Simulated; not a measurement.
# TiTe2 monolayer (2H): phonon inputs changed, part 2 of 2

Wanted: the effect of changed and faulty phonon settings on TiTe2 monolayer (2H).

DFT LDA, scalar-relativistic, plane waves, PAW; PAW set soft_1.

So far, highest frequency on the path or at a solved wavevector (cm⁻¹): step 3 (response at finite wavevector) 278.

## Step 4: Test: field response on

The change under test: field response on. The response to a static field needs a gap. Against the base run the input also has no q mesh, a 18×18×1 k mesh and a cap on SCF iterations.

input.yaml

```yaml
crystal:
  lattice:
    - [3.60951161, 0.0, 0.0]
    - [-1.804755805, 3.1259287495, 0.0]
    - [0.0, 0.0, 31.0]
  atoms:
    - { symbol: Ti, position: [0.3333333333, 0.6666666667, 0.3225806452] }
    - { symbol: Te, position: [0.6666666667, 0.3333333333, 0.3800517037] }
    - { symbol: Te, position: [0.6666666667, 0.3333333333, 0.2651095866] }
  periodic: [true, true, false]
kpoints:
  mp_grid: { grid: [18, 18, 1] }
hamiltonian:
  xc: lda
  pseudopotentials: { kind: paw, paw: { folder: soft_1 }, xc_functional: pbe }
scf:
  occupations: { method: methfessel_paxton, width: 0.2 }
  max_iter: 70
output:
  eigenvalues: true
phonons:
  method: dfpt
  dielectric: true
```

Command:

```
$ dft run input.yaml --threads 4 --pin off --max-ram 16384MiB --backend cpu --events-out ev --progress --plain --runs-dir out
```

Numbers of over 12 decimals in the logs are rounded to 6 here.

The program printed:

```text
Warning: phonons.dielectric: true without phonons.rigid_motions: the static dielectric tensor ε⁰ will be withheld (ε∞, Z* and the rows of modes are given); for a crystal or a slab, whose only rigid motions are the translations, set phonons.rigid_motions: translations
Warning: crystal.symmetry: narrowed to the stabiliser of the run's FFT grids — unitary ops 12 → 6. A phonons.method: dfpt run fills in the rows of the dynamical matrix that it does not solve by its symmetry operations, which is exact only for operations that map its FFT grids onto themselves: filled in by any other, the frequencies could depend on the order in which like atoms are typed, or, by more than the grids' own error, on where the crystal sits among the grids' points. Excluded: 6 operations. The run can therefore solve more perturbations, solve them on more k-points, or both, and cost more. [rest of the remark cut]
Engine: dft, aarch64-unknown-linux-gnu
Pseudopotentials: kind: paw
Pseudopotential: Ti, paw, valence charge 12, recommended cutoff 420 eV (normal), soft_1/Ti.paw
Pseudopotential: Te, paw, valence charge 16, recommended cutoff 420 eV (normal), soft_1/Te.paw
Functional definition: SPW92
  exchange = slater_x
  correlation = pw_c
Crystal: 3 atoms, lattice volume = 349.775 Å³
Basis set: ecut = 420 eV, 6715 PW (Γ), exchange–correlation on 50×50×432 points (8 copies of the dense FFT grid, shifted against one another)
Bands: 27, of which v1, the nominal top of the filled ones, is band 22 counted from 1 (21 counted from 0)
Symmetry: 12 space group operations
k-points: 91 of 324 (irreducible under 2 space group operations, time reversal used)
Non-local potential: Ti, projectors of the file, l = 0: 3, l = 1: 2, l = 2: 3, l = 3: 1
Non-local potential: Te, projectors of the file, l = 0: 2, l = 1: 2, l = 2: 2, l = 3: 1
PAW form: soft (Blöchl's): semilocal exchange-correlation on the pseudo side does not see the compensation charge
PAW frozen core: Ti, regenerated for the run's functional, and the local potential with it (the file was generated under x = pbe(κ = 0.804, μ = 0.219515), c = pbe(β = 0.066725))
PAW frozen core: Te, regenerated for the run's functional, and the local potential with it (the file was generated under x = pbe(κ = 0.804, μ = 0.219515), c = pbe(β = 0.066725))
PAW one-centre angular grid: Ti, 590 points (default); XC on 64 Gauss nodes
PAW one-centre angular grid: Te, 590 points (default); XC on 64 Gauss nodes
Initial density: superposition of atomic densities (neutral atoms: chi_scale 0, normalization atom)
Initial wavefunctions: pseudopotential atomic-orbital guess
Functional: x = slater, c = lda
SCF iter   1: F=—  HF=-16106.950516 eV  |F-HF|=—  |Δ(HF+E_count)|=         —  Δρ=1.49e-2  dr2=2.50e0  ethr=3.10e-3  ⟨swp⟩=14.1  Hψ=17628  notcnv=0
[...]
SCF iter   4: F=—  HF=-16106.445065 eV  |F-HF|=—  |Δ(HF+E_count)|=   1.07e-2  S|Δr|=    0.00e0  Δρ=9.43e-4  dr2=4.23e-3  ethr=1.56e-4  ⟨swp⟩=2.4  Hψ=3994  notcnv=0
SCF iter   5: F=—  HF=-16106.444394 eV  |F-HF|=—  |Δ(HF+E_count)|=   6.71e-4  S|Δr|=    0.00e0  Δρ=2.73e-4  dr2=2.75e-4  ethr=9.62e-6  ⟨swp⟩=3.9  Hψ=6193  notcnv=0
SCF iter   6: F=—  HF=-16106.444377 eV  |F-HF|=—  |Δ(HF+E_count)|=   1.76e-5  S|Δr|=    0.00e0  Δρ=7.95e-5  dr2=2.26e-5  ethr=6.24e-7  ⟨swp⟩=3.2  Hψ=5569  notcnv=0
SCF iter   7: F=—  HF=-16106.444385 eV  |F-HF|=—  |Δ(HF+E_count)|=   8.28e-6  S|Δr|=    0.00e0  Δρ=2.62e-5  dr2=3.51e-6  ethr=5.15e-8  ⟨swp⟩=3.4  Hψ=5179  notcnv=0
SCF iter   8: F=—  HF=-16106.444450 eV  |F-HF|=—  |Δ(HF+E_count)|=   6.46e-5  S|Δr|=    0.00e0  Δρ=3.89e-6  dr2=6.85e-8  ethr=7.99e-9  ⟨swp⟩=3.5  Hψ=5375  notcnv=0
SCF iter   9: F=—  HF=-16106.444450 eV  |F-HF|=—  |Δ(HF+E_count)|=   7.07e-8  S|Δr|=    0.00e0  Δρ=7.82e-7  dr2=3.46e-9  ethr=1.56e-10  ⟨swp⟩=3.5  Hψ=5841  notcnv=0
SCF iter  10: F=-16106.444450 eV  HF=-16106.444450 eV  |F-HF|=2.45e-9  |Δ(HF+E_count)|=   2.09e-8  S|Δr|=    0.00e0  Δρ=1.31e-7  dr2=9.02e-11  ethr=1.00e-12  ⟨swp⟩=15.4  Hψ=24550  notcnv=0
SCF 1 converged in 10 iterations: F = -16106.444450 eV  dr2 = 9.02e-11
[...]
Step failed. What follows is not a result of the run: it is the report of the last solve that finished, which converged after 10 SCF iterations.
Free energy (F): -16106.444450 eV
Harris-Foulkes:  -16106.444450 eV  (|F-HF|=2.45e-9)
Internal energy: -16106.449300 eV  (E = F + TS)
E sigma→0 (E₀):  -16106.445662 eV
Entropy (-TS):   0.004850 eV (1.617 meV/atom)
Fermi energy:    -5.375114 eV
--- Per-component energies (eV) ---
  E_band       = -1335.365660
  E_kinetic    = 629.373528
  E_local      = -95716.121555  (includes V_loc(G=0)·N_el)
  E_nonlocal   = 209.785461
  E_hartree    = 47433.372545
  E_xc         = -359.527121
  E_vxc        = -350.738078  (∫ρ·V_xc dr)
  E_paw        = -10033.192628  (= ΣΔE_a)
  E_vpaw       = -974.408506  (= ΣTr[D̂ρ^β])
  E_aug_tail   = 0.000050  (compensation charges beyond the density's cutoff)
  E_ewald      = 41728.177186
  E_core_change = 1.683235  (= ΣΔE_core)
  E_smearing   = 0.004850  (= −TS)
  E_closure    = 0.000000  (closes the sum)
  Σ components = -16106.444450   (vs F -16106.444450, Δ=0.00e0)
--- Band table (eV; the first three rows and the last of 91) ---
  k-point 0: bands = [... 18 lower, -6.0916, -6.0916, -5.2959, -5.2959, -4.7522, -2.2765, -2.2765, -2.1330, ... 1 higher]
  k-point 1: bands = [... 18 lower, -6.2122, -6.0738, -5.3543, -5.3523, -4.7577, -2.4484, -2.3582, -2.2468, ... 1 higher]
  k-point 2: bands = [... 18 lower, -6.5598, -6.0229, -5.5465, -5.5127, -4.7855, -2.7975, -2.7803, -2.4225, ... 1 higher]
  k-point 90: bands = [... 18 lower, -8.0816, -7.5893, -7.5121, -6.1670, -4.8496, -3.5203, -3.3547, -2.9513, ... 1 higher]
End of that report.
Error: Γ-DFPT ε∞ and Z* are undefined for a ground state with partly filled bands, as here, since free carriers in a crystal screen a static homogeneous field. In a gapped crystal the cause is smearing tails, as with the default Fermi–Dirac width of 0.1 eV at gaps under some 2 eV. If the crystal has a gap, set `scf.occupations.method: fixed`, or, in a phonon run without `phonons.dynamical_quadrupoles`, leave `phonons [...]
```

The job ended after 30 s (4 threads of Arm Neoverse V1, shared host; peak memory 1 GiB).

The run ended with an error after its SCF cycle had converged; no result of it is taken.

The fault put into the input: a field response asked of a metal.

## Step 5: Test: a typed displacement of 0.01 Å

The change under test: a typed displacement of 0.01 Å. A short step drowns in force noise and a long one picks up anharmonic terms. Against the base run the input also has finite displacements, to which this key belongs, in place of linear response, in a 2×2×1 supercell and a 18×18×1 k mesh.

Edit input.yaml of step 4 so:

```diff
@@ -17,3 +17,2 @@
   occupations: { method: methfessel_paxton, width: 0.2 }
-  max_iter: 70
 output:
@@ -21,3 +20,12 @@
 phonons:
-  method: dfpt
-  dielectric: true
+  method: fd
+  supercell: [2, 2, 1]
+  temperatures: { t_max: 1000, t_step: 50 }
+  qpath:
+    path:
+      - [0.0, 0.0, 0.0]
+      - [0.5, 0.0, 0.0]
+      - [0.33333333, 0.33333333, 0.0]
+      - [0.0, 0.0, 0.0]
+    npoints: 10
+  amplitude: 0.01
```

The program printed:

```text
[...]
Crystal: 12 atoms, lattice volume = 1399.101 Å³
Basis set: ecut = 420 eV, 27223 PW (Γ)
Bands: 108, of which v1, the nominal top of the filled ones, is band 88 counted from 1 (87 counted from 0)
Symmetry: 48 space group operations
k-points: 12 of 81 (time reversal used)
[...]
SCF iter   1: F=—  HF=-64425.777840 eV  |F-HF|=—  |Δ(HF+E_count)|=         —  Δρ=8.70e-8  dr2=8.38e-11  ethr=5.68e-12  ⟨swp⟩=4.2  Hψ=3238  notcnv=0
[...]
SCF iter   2: F=-64425.777840 eV  HF=-64425.777840 eV  |F-HF|=1.16e-10  |Δ(HF+E_count)|=  5.09e-10  S|Δr|=    0.00e0  Δρ=5.51e-8  dr2=1.05e-10  ethr=1.00e-12  ⟨swp⟩=6.8  Hψ=5277  notcnv=0
SCF 1 converged in 2 iterations: F = -64425.777840 eV  dr2 = 1.05e-10
[...]
Symmetry: 2 space group operations
k-points: 25 of 81 (time reversal used)
iter 1 solved again at ethr=1.68e-7 eV; its pass at ethr=3.10e-3 eV (dr2=2.95e-4 eV) is discarded
[...]
SCF iter   8: F=-64425.777563 eV  HF=-64425.777563 eV  |F-HF|=3.64e-10  |Δ(HF+E_count)|=   4.53e-9  S|Δr|=    0.00e0  Δρ=5.80e-8  dr2=8.37e-11  ethr=1.00e-12  ⟨swp⟩=7.9  Hψ=12155  notcnv=0
SCF 2 converged in 8 iterations: F = -64425.777563 eV  dr2 = 8.37e-11
[...]
SCF iter   5: F=-64425.777566 eV  HF=-64425.777566 eV  |F-HF|=5.17e-10  |Δ(HF+E_count)|=  6.11e-10  S|Δr|=    0.00e0  Δρ=3.37e-8  dr2=1.90e-11  ethr=1.00e-12  ⟨swp⟩=5.7  Hψ=14916  notcnv=0
SCF 3 converged in 5 iterations: F = -64425.777566 eV  dr2 = 1.90e-11
[...]
SCF iter   8: F=-64425.777499 eV  HF=-64425.777499 eV  |F-HF|=1.46e-11  |Δ(HF+E_count)|=   7.91e-9  S|Δr|=    0.00e0  Δρ=5.50e-8  dr2=6.53e-11  ethr=1.00e-12  ⟨swp⟩=5.8  Hψ=13115  notcnv=0
SCF 4 converged in 8 iterations: F = -64425.777499 eV  dr2 = 6.53e-11
[...]
SCF iter   6: F=-64425.777503 eV  HF=-64425.777503 eV  |F-HF|=3.78e-10  |Δ(HF+E_count)|=  3.20e-10  S|Δr|=    0.00e0  Δρ=4.08e-8  dr2=3.70e-11  ethr=1.00e-12  ⟨swp⟩=6.0  Hψ=13965  notcnv=0
SCF 5 converged in 6 iterations: F = -64425.777503 eV  dr2 = 3.70e-11
SCF converged after 2 iterations
[...]
Free energy (F): -64425.777840 eV
[...]
Internal energy: -64425.797242 eV  (E = F + TS)
E sigma→0 (E₀):  -64425.782691 eV
Entropy (-TS):   0.019401 eV (1.617 meV/atom)
Fermi energy:    -5.375084 eV
[...]
--- Band table (eV; the first three rows and the last of 12) ---
  k-point 0: bands = [... 84 lower, -5.5997, -5.5997, -5.4108, -5.4108, -5.4108, -5.2958, -5.2958, -4.7522, ... 16 higher]
  k-point 1: bands = [... 84 lower, -5.9914, -5.6079, -5.4186, -5.3542, -5.3523, -5.1811, -5.1811, -4.7577, ... 16 higher]
  k-point 2: bands = [... 84 lower, -6.0228, -5.6355, -5.5465, -5.5126, -5.4104, -5.0032, -5.0032, -4.7855, ... 16 higher]
  k-point 11: bands = [... 84 lower, -6.2354, -5.8967, -5.8967, -5.8967, -4.9950, -4.9950, -4.9950, -4.5812, ... 16 higher]
--- Phonons: 4 displaced members + reference (amplitude 0.01 Å, Σ member SCF iterations 27) ---
  symmetry images taken by strict's conditions (phonons.symmetry_images: auto; settled by no image being taken that strict refuses); asymmetry of the core-correction force 6.1e-6 eV/Å at the most on a site, 3.2e-5 eV/Å summed over every site of the supercell
  ASR residual: 4.994e-3 → 0.000e0 eV/Å²; symmetrization residual: 2.600e-4 eV/Å²
  largest component of a force at the reference: 7.2e-6 eV/Å
  ASR residual per site (eV/Å²): 4.99e-3 3.68e-3 3.68e-3
  Γ frequencies (cm⁻¹): 0.00 0.00 0.00 63.93 63.93 115.64 115.64 151.07 261.05
[...]
```

Wall time 6.5 min (4 threads); peak memory 5 GiB; 26 min of CPU time.

This step gave:

```yaml
atoms_in_the_supercell: 12
sum_rule_residual_before_enforcement: 0.004994 eV/Å²
mean_frequency: 127.7 cm⁻¹
lowest_optical_zone_centre_mode: 63.93 cm⁻¹
zero_point_energy_per_atom: 23.73 meV
heat_capacity_at_300_k: 23.98 J/(mol atoms K)
vibrational_entropy_at_300_k: 41.46 J/(mol atoms K)
```

Patterns of degenerate modes are one choice out of their space. Modes at Γ, with each element's share of the kinetic energy:

```csv
mode,frequency (cm⁻¹),symmetry,Ti %,Te %
1,0.0,acoustic,16,84
2,0.0,acoustic,16,84
3,0.0,acoustic,16,84
4,63.9,E'',0,100
5,63.9,E'',0,100
6,115.6,E',84,16
7,115.6,E',84,16
8,151.1,A1',0,100
9,261.1,A2'',84,16
```

With finite displacements and a typed displacement of 0.01 Å in place of linear response, the modes at Γ move by up to 0.1 cm⁻¹.

## Step 6: Test: first element's mass doubled

The change under test: first element's mass doubled. Force constants stay, and frequencies scale with the masses. Against the base run the input also has a 2×2×1 q mesh and a 18×18×1 k mesh.

Edit input.yaml of step 5 so:

```diff
@@ -20,4 +20,4 @@
 phonons:
-  method: fd
-  supercell: [2, 2, 1]
+  method: dfpt
+  qmesh: [2, 2, 1]
   temperatures: { t_max: 1000, t_step: 50 }
@@ -30,2 +30,2 @@
     npoints: 10
-  amplitude: 0.01
+  masses: [{ species: Ti, mass: 95.734 }]
```

The program printed:

```text
[...]
Crystal: 3 atoms, lattice volume = 349.775 Å³
Basis set: ecut = 420 eV, 6715 PW (Γ), exchange–correlation on 50×50×432 points (8 copies of the dense FFT grid, shifted against one another)
Bands: 27, of which v1, the nominal top of the filled ones, is band 22 counted from 1 (21 counted from 0)
Symmetry: 12 space group operations
k-points: 37 of 324 (irreducible under 6 space group operations, time reversal used)
[...]
SCF iter   1: F=—  HF=-16106.949791 eV  |F-HF|=—  |Δ(HF+E_count)|=         —  Δρ=1.48e-2  dr2=2.50e0  ethr=3.10e-3  ⟨swp⟩=13.8  Hψ=7098  notcnv=0
[...]
SCF iter  11: F=-16106.444450 eV  HF=-16106.444450 eV  |F-HF|=3.09e-11  |Δ(HF+E_count)|=   1.72e-9  S|Δr|=    0.00e0  Δρ=2.13e-8  dr2=8.99e-13  ethr=1.00e-12  ⟨swp⟩=15.7  Hψ=7770  notcnv=0
SCF 1 converged in 11 iterations: F = -16106.444450 eV  dr2 = 8.99e-13
[...]
SCF converged after 11 iterations
[...]
Free energy (F): -16106.444450 eV
[...]
Internal energy: -16106.449300 eV  (E = F + TS)
E sigma→0 (E₀):  -16106.445662 eV
Entropy (-TS):   0.004850 eV (1.617 meV/atom)
Fermi energy:    -5.375104 eV
[...]
--- Band table (eV; the first three rows and the last of 37) ---
  k-point 0: bands = [... 18 lower, -6.0916, -6.0916, -5.2959, -5.2959, -4.7522, -2.2765, -2.2765, -2.1329, ... 1 higher]
  k-point 1: bands = [... 18 lower, -6.2122, -6.0738, -5.3542, -5.3523, -4.7577, -2.4484, -2.3582, -2.2468, ... 1 higher]
  k-point 2: bands = [... 18 lower, -6.5597, -6.0229, -5.5465, -5.5127, -4.7855, -2.7975, -2.7803, -2.4224, ... 1 higher]
  k-point 36: bands = [... 18 lower, -8.8854, -8.0567, -7.8501, -6.2355, -4.5812, -3.7781, -3.0670, -2.8830, ... 1 higher]
[...]
ASR residual: 3.864e-5 → 0.000e0 eV/Å²; symmetrization residual: 4.473e-5 eV/Å²
[...]
ASR residual per site (eV/Å²): 9.79e-6 3.46e-5 3.86e-5
  Γ frequencies (cm⁻¹): 0.00 0.00 0.00 63.93 63.93 87.94 87.94 151.13 198.62
--- Phonons (arbitrary-q DFPT): 2 irreducible q on the 2×2×1 mesh ---
[...]
interpolated dispersion: 31 rows × 9 modes
[...]
```

The job ended after 6.1 min (4 threads; peak memory 2.2 GiB; 24 min of CPU time).

This step gave:

| Property | Result |
| --- | --- |
| sum-rule residual before enforcement | 3.86e-5 eV/Å² |
| highest frequency on the path or at a solved wavevector | 207.2 cm⁻¹ |
| mean frequency | 109.8 cm⁻¹ |
| highest optical mode at the zone centre (no LO-TO term) | 198.6 cm⁻¹ |
| lowest mode on the q mesh (acoustic modes at Γ apart) | 52.7 cm⁻¹ |
| zero-point energy per atom | 20.42 meV |
| heat capacity at 300 K | 24.26 J/(mol atoms K) |
| vibrational entropy at 300 K | 44.19 J/(mol atoms K) |

Frequencies (cm⁻¹) solved at each irreducible wavevector; negative means imaginary. Frequencies by wavevector, by row:

```csv
q in reciprocal lattice units,star,mode 1,mode 2,mode 3,mode 4,mode 5,mode 6,mode 7,mode 8,mode 9
0 0 0,1,0,0,0,63.9,63.9,87.9,87.9,151.1,198.6
0 -0.5 0,3,52.7,73.8,76.5,108.6,115.4,136.7,138.6,149.6,207.2
```

With first element's mass doubled the lowest optical mode at Γ goes from 63.9 to 63.9 cm⁻¹ and the highest from 261.0 to 198.6 cm⁻¹.

## Step 7: Results

| Item | Value |
| --- | --- |
| highest optical mode at the zone centre (no LO-TO term), base | 261 cm⁻¹ |
| lowest optical zone-centre mode, base | 63.9 cm⁻¹ |
| highest optical mode at the zone centre (no LO-TO term), a typed displacement of 0.01 Å | 261 cm⁻¹ |
| lowest optical zone-centre mode, a typed displacement of 0.01 Å | 63.9 cm⁻¹ |
| highest optical mode at the zone centre (no LO-TO term), first element's mass doubled | 199 cm⁻¹ |
| lowest optical zone-centre mode, first element's mass doubled | 63.9 cm⁻¹ |

In words: With field response on the run ended with an error: a field response asked of a metal. With finite displacements and a typed displacement of 0.01 Å in place of linear response, the modes at Γ move by up to 0.1 cm⁻¹. With first element's mass doubled the lowest optical mode at Γ goes from 63.9 to 63.9 cm⁻¹ and the highest from 261.0 to 198.6 cm⁻¹. With no gap, or one that is small against the smearing, the frequencies hang on the k mesh and the smearing, most of all near Kohn anomalies. In a sheet or slab the interpolated bending branch near Γ is rough, since the rotational sum rule isn't imposed. A semilocal functional can close a gap that the real compound would have, so the metallic treatment may be an artefact of the level. Spin-orbit coupling is left out, which can matter for the heavy elements here. The PAW files were made for PBE and serve the other functionals too. The starting cell was built on a prototype and not taken from a measurement. These are harmonic frequencies at zero temperature: anharmonic shifts, linewidths and thermal expansion are left out.

[Logs are printed without paths, hosts, clocks, repeated set-up lines and the standing remarks that a program may print on its own settings, such as how far it seeks lower states.]

[Hosts, paths, dates, database ids (printed as entryN), source tags and the programs' standing remarks are cut or masked in the printed files.]
